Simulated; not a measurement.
Records of electronic-structure calculations.

```
MgI2 monolayer (1T): relaxing the cell for a phonon run
1.0
     4.20636    0.00000    0.00000
    -2.10318    3.64281    0.00000
     0.00000    0.00000   30.40000
Mg I
1 2
Direct
  0.00000 0.00000 0.32895
  0.33333 0.66667 0.38399
  0.66667 0.33333 0.27391
# method: DFT PBE, scalar-relativistic, plane waves, PAW; PAW set soft_1
# program: unnamed code
# settings of one run: cutoff 420 eV, 6×6×1 k-mesh, fixed occupations, PAW set soft 1
# cost: 3 runs, 24 s in all on 4 threads of Arm Neoverse V1, shared host (the runs of this entry)
# notes: Values taken over the cell’s volume include its vacuum. Spin-orbit coupling is left out, which can matter for the heavy elements here. The starting cell was built on a prototype and not taken from a measurement.
# space group after relaxation (within 0.01 Å): P-3m1
# lattice constant a: 4.206 Å
# lattice constant b: 4.206 Å
# area per atom: 5.11 Å²
# gap on the k-mesh: 3.66 eV
```

[Logs are printed without paths, hosts, clocks, repeated set-up lines and the standing remarks that a program may print on its own settings, such as how far it seeks lower states.]

[Hosts, paths, dates, database ids (printed as entryN), source tags and the programs' standing remarks are cut or masked in the printed files.]
